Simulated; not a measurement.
# Changed inputs in constrained RPA: MoBr2 (1T sheet)

What does U in MoBr2 (1T sheet) depend on besides the window?

Calculated with an electronic-structure code; constrained RPA on PBEsol, plane waves, PAW.

This is a report of a sequence of runs, with most program output left out.

### 1. The starting structure

The cell holds 3 atoms: 1 Mo and 2 Br. Its edges and angles: a = 3.298 Å, b = 3.298 Å, c = 30.253 Å, α = 90.0°, β = 90.0°, γ = 120.0°. Vacuum lies along c.

As a file:

```cif
data_structure
_symmetry_space_group_name_H-M 'P 1'
_symmetry_Int_Tables_number 1
_cell_length_a 3.2985
_cell_length_b 3.2985
_cell_length_c 30.2531
_cell_angle_alpha 90.000
_cell_angle_beta 90.000
_cell_angle_gamma 120.000
_cell_volume 285.05
loop_
_atom_site_label
_atom_site_type_symbol
_atom_site_fract_x
_atom_site_fract_y
_atom_site_fract_z
_atom_site_occupancy
Mo1 Mo 0.00000 0.00000 0.31776 1
Br2 Br 0.33333 0.66667 0.37605 1
Br3 Br 0.66667 0.33333 0.25947 1
```

The structure was relaxed with PBEsol. The structure was generated from a model, not taken from a measurement. The runs that relaxed it are not among those shown. The program's search for lower electronic states was switched off, so nothing shows that the state found is the lowest. The default PAW set here is soft_2. Its files were made with PBE. The Coulomb interaction is cut off across the vacuum.

### 2. Base: Mo t2g, bands v2 to c1, 6×6×1 mesh, medium accuracy

Constrained RPA screens the interaction with every transition except those inside the target bands, which a later many-body model would treat itself.

Input file input.yaml:

```yaml
crystal:
  lattice:
    - [0.0, 2.3323613, 2.3323613]
    - [2.3323613, -2.3323613, 0.0]
    - [17.46662, 17.46662, -17.46662]
  atoms:
    - { symbol: Mo, position: [0.0, 0.0, 0.3177617107] }
    - { symbol: Br, position: [0.3333333333, 0.6666666667, 0.3760534113] }
    - { symbol: Br, position: [0.6666666667, 0.3333333333, 0.2594700101] }
  periodic: [true, true, false]
kpoints:
  mp_grid: { grid: [9, 9, 1] }
hamiltonian:
  xc: pbesol
scf:
  occupations: { method: gaussian, width: 0.08 }
  n_extra_bands: 19
  max_iter: 150
  lower_state_search: "off"
output:
  crpa:
    kmesh: [6, 6, 1]
    target_bands: [v2, c1]
    projections: [{ species: Mo, l: d, shell: 4, orbitals: [dxz, dyz, dxy] }]
  local_orbitals:
    kmesh: [12, 12, 1]
    orbitals: [{ species: Mo, l: d, shell: 4, orbitals: [dxz, dyz, dxy] }]
    window: { bands: [v2, c1] }
    seedname: lo
```

Command:

```
dft run input.yaml --threads 8 --pin off --max-ram 14745MiB --backend cpu --events-out ev --progress --plain --runs-dir out
```

The job ended after 35 s (8 threads of Arm Neoverse V2, shared host; peak memory 2.5 GiB).

Numbers from this step:

```yaml
u: 2.368 eV
u_prime_inter_orbital: 1.868 eV
j: 0.2284 eV
bare_v: 9.925 eV
bare_j: 0.3473 eV
stated_bound_on_u: 0.004575 eV
u_over_bare_v: 0.2386
electrons_in_the_window: 4.000
head_of_the_constrained_inverse_dielectric_matrix: 0.5594
least_eigenvalue_of_the_projection_s_overlap: 0.4431
target_functions: 3
bands_in_the_sums: 30
r_m_s_miss_of_the_model_bands: 0.005017 eV
width_of_the_target_bands: 3.786 eV
weight_of_the_projected_orbitals_in_the_window: 0.8228
```

On the Mo t2g shell, screening brings the on-site interaction from 9.9 eV down to U = 2.37 eV.

### 3. Changed: 9×9×1 mesh

Edit input.yaml of step 2 so:

```diff
@@ -21,9 +21,4 @@
   crpa:
-    kmesh: [6, 6, 1]
+    kmesh: [9, 9, 1]
     target_bands: [v2, c1]
     projections: [{ species: Mo, l: d, shell: 4, orbitals: [dxz, dyz, dxy] }]
-  local_orbitals:
-    kmesh: [12, 12, 1]
-    orbitals: [{ species: Mo, l: d, shell: 4, orbitals: [dxz, dyz, dxy] }]
-    window: { bands: [v2, c1] }
-    seedname: lo
```

Wall time 2 min (8 threads); peak memory 2.5 GiB.

This step gave:

```
U                                                 : 2.548 eV
U prime (inter-orbital)                           : 2.026 eV
J                                                 : 0.2384 eV
bare V                                            : 10.11 eV
bare J                                            : 0.3573 eV
stated bound on U                                 : 0.005376 eV
U over bare V                                     : 0.2520
electrons in the window                           : 4.000
head of the constrained inverse dielectric matrix : 0.6034
least eigenvalue of the projection's overlap      : 0.2574
target functions                                  : 3
bands in the sums                                 : 30
width of the target bands                         : 3.786 eV
weight of the projected orbitals in the window    : 0.8228
```

On the Mo t2g shell, screening brings the on-site interaction from 10.1 eV down to U = 2.55 eV.

### 4. Changed: 3×3×1 mesh

Edit input.yaml of step 3 so:

```diff
@@ -21,3 +21,3 @@
   crpa:
-    kmesh: [9, 9, 1]
+    kmesh: [3, 3, 1]
     target_bands: [v2, c1]
```

The job ended after 13 s (8 threads; peak memory 2.2 GiB).

This step gave:

```
U                                                 : 3.223 eV
U prime (inter-orbital)                           : 2.606 eV
J                                                 : 0.2841 eV
bare V                                            : 11.42 eV
bare J                                            : 0.4117 eV
stated bound on U                                 : 0.007951 eV
U over bare V                                     : 0.2823
electrons in the window                           : 4
head of the constrained inverse dielectric matrix : 0.5896
least eigenvalue of the projection's overlap      : 0.7372
target functions                                  : 3
bands in the sums                                 : 30
width of the target bands                         : 3.786 eV
weight of the projected orbitals in the window    : 0.8228
```

On the Mo t2g shell, screening brings the on-site interaction from 11.4 eV down to U = 3.22 eV.

### 5. Changed: accuracy high

Edit input.yaml of step 4 so:

```diff
@@ -21,4 +21,5 @@
   crpa:
-    kmesh: [3, 3, 1]
+    kmesh: [6, 6, 1]
     target_bands: [v2, c1]
     projections: [{ species: Mo, l: d, shell: 4, orbitals: [dxz, dyz, dxy] }]
+    accuracy: high
```

Run time: 48 s. Hardware: 8 threads; peak memory 2.5 GiB.

This step gave:

| Item | Value |
| --- | --- |
| U | 2.369 eV |
| U prime (inter-orbital) | 1.868 eV |
| J | 0.2286 eV |
| bare V | 9.925 eV |
| bare J | 0.3473 eV |
| stated bound on U | 4.19e-4 eV |
| U over bare V | 0.2387 |
| electrons in the window | 4.000 |
| head of the constrained inverse dielectric matrix | 0.5594 |
| least eigenvalue of the projection's overlap | 0.4431 |
| target functions | 3 |
| bands in the sums | 30 |
| width of the target bands | 3.786 eV |
| weight of the projected orbitals in the window | 0.8228 |

On the Mo t2g shell, screening brings the on-site interaction from 9.9 eV down to U = 2.37 eV.

### 6. Changed: sums over states on smooth products

Edit input.yaml of step 5 so:

```diff
@@ -24,2 +24,5 @@
     projections: [{ species: Mo, l: d, shell: 4, orbitals: [dxz, dyz, dxy] }]
-    accuracy: high
+    accuracy: sum_over_states
+    pair_densities: pseudo
+    n_empty_bands: 28
+    ecut_chi: 136
```

The job ended after 4.8 s (8 threads; peak memory 0.7 GiB).

This variant gives U = 2.51 eV against 2.37 eV. It is a finite sum over empty states with no bound on its error and stays out of the table below.

### 7. Changed: one k-point

Edit input.yaml of step 6 so:

```diff
@@ -21,8 +21,4 @@
   crpa:
-    kmesh: [6, 6, 1]
+    kmesh: [1, 1, 1]
     target_bands: [v2, c1]
     projections: [{ species: Mo, l: d, shell: 4, orbitals: [dxz, dyz, dxy] }]
-    accuracy: sum_over_states
-    pair_densities: pseudo
-    n_empty_bands: 28
-    ecut_chi: 136
```

Wall time 5 s (8 threads); peak memory 1.3 GiB; 34 s of CPU time.

The run ended normally, though the input holds a fault or crude settings.

The fault put into this input: one k-point. It printed U = 1.63 eV, which is no property of the model meant.

### 8. Changed: PBE

This step: constrained RPA on PBE, plane waves, PAW.

Edit input.yaml of step 7 so:

```diff
@@ -13,3 +13,3 @@
 hamiltonian:
-  xc: pbesol
+  xc: pbe
 scf:
@@ -21,3 +21,3 @@
   crpa:
-    kmesh: [1, 1, 1]
+    kmesh: [6, 6, 1]
     target_bands: [v2, c1]
```

It took 31 s on 8 threads; peak memory 2.5 GiB; 3.8 min of CPU time.

Numbers from this step:

```
U                                                 : 2.521 eV
U prime (inter-orbital)                           : 1.997 eV
J                                                 : 0.2400 eV
bare V                                            : 10.20 eV
bare J                                            : 0.3611 eV
stated bound on U                                 : 0.005191 eV
U over bare V                                     : 0.2471
electrons in the window                           : 4.000
head of the constrained inverse dielectric matrix : 0.5706
least eigenvalue of the projection's overlap      : 0.5135
target functions                                  : 3
bands in the sums                                 : 30
width of the target bands                         : 3.745 eV
weight of the projected orbitals in the window    : 0.8247
```

On the Mo t2g shell, screening brings the on-site interaction from 10.2 eV down to U = 2.52 eV.

### 9. Changed: strain +3%

This step: constrained RPA on PBEsol, plane waves, PAW.

The cell differs from the one that the last finished run ended in (a 3.298 → 3.397 Å, b 3.298 → 3.397 Å).

Edit input.yaml of step 8 so:

```diff
@@ -2,4 +2,4 @@
   lattice:
-    - [0.0, 2.3323613, 2.3323613]
-    - [2.3323613, -2.3323613, 0.0]
+    - [0.0, 2.402332139, 2.402332139]
+    - [2.402332139, -2.402332139, 0.0]
     - [17.46662, 17.46662, -17.46662]
@@ -13,3 +13,3 @@
 hamiltonian:
-  xc: pbe
+  xc: pbesol
 scf:
@@ -24 +24,6 @@
     projections: [{ species: Mo, l: d, shell: 4, orbitals: [dxz, dyz, dxy] }]
+  local_orbitals:
+    kmesh: [12, 12, 1]
+    orbitals: [{ species: Mo, l: d, shell: 4, orbitals: [dxz, dyz, dxy] }]
+    window: { bands: [v2, c1] }
+    seedname: lo
```

The job ended after 35 s (8 threads; peak memory 2.5 GiB).

Numbers from this step:

```
U                                                 : 2.680 eV
U prime (inter-orbital)                           : 2.117 eV
J                                                 : 0.2591 eV
bare V                                            : 10.68 eV
bare J                                            : 0.3871 eV
stated bound on U                                 : 0.005732 eV
U over bare V                                     : 0.2509
electrons in the window                           : 4.000
head of the constrained inverse dielectric matrix : 0.5752
least eigenvalue of the projection's overlap      : 0.6294
target functions                                  : 3
bands in the sums                                 : 30
r.m.s. miss of the model bands                    : 0.003483 eV
width of the target bands                         : 3.290 eV
weight of the projected orbitals in the window    : 0.8446
```

On the Mo t2g shell, screening brings the on-site interaction from 10.7 eV down to U = 2.68 eV.

### 10. Side by side

Times are wall times on 8 threads of Arm Neoverse V2, shared host, good to a factor of about two.

```csv
run,bare V (eV),U (eV),J (eV),bound on U (eV),width (eV),time
target window,9.93,2.368,0.228,0.0046,3.79,35 s
9×9×1 mesh,10.11,2.548,0.238,0.0054,3.79,2 min
3×3×1 mesh,11.42,3.223,0.284,0.0080,3.79,13 s
accuracy high,9.93,2.369,0.229,0.0004,3.79,48 s
PBE,10.20,2.521,0.240,0.0052,3.75,31 s
strain +3%,10.68,2.680,0.259,0.0057,3.29,35 s
```

### 11. Results

| Property | Result |
| --- | --- |
| target window | U 2.37 eV, J 0.23 eV |
| 9×9×1 mesh | U 2.55 eV, J 0.24 eV |
| 3×3×1 mesh | U 3.22 eV, J 0.28 eV |
| accuracy high | U 2.37 eV, J 0.23 eV |
| PBE | U 2.52 eV, J 0.24 eV |
| strain +3% | U 2.68 eV, J 0.26 eV |

What this shows: 9×9×1 mesh moves U by +0.18 eV at 3.4 times the time. 3×3×1 mesh moves U by +0.85 eV at 0.37 times the time. Accuracy high moves U by +0.001 eV (within the solver's bounds, for the mean over orbitals). PBE moves U by +0.15 eV. Strain +3% moves U by +0.31 eV. The printed bound covers the solver alone, not the mesh. The parent state is non-magnetic and the interaction static (zero frequency); U depends on the window and the orbitals, so it belongs to this model alone.

[Paths, hosts, dates, memory and timing lines, banners, echoed tables and standing remarks are left out of the program output.]

[Logs are printed without paths, hosts, clocks, repeated set-up lines and the standing remarks that a program may print on its own settings, such as how far it seeks lower states.]

[Runs of the session that timed out or met a known fault of the program may be left out.]

[Hosts, paths, dates, database ids (printed as entryN), source tags and the programs' standing remarks are cut or masked in the printed files.]
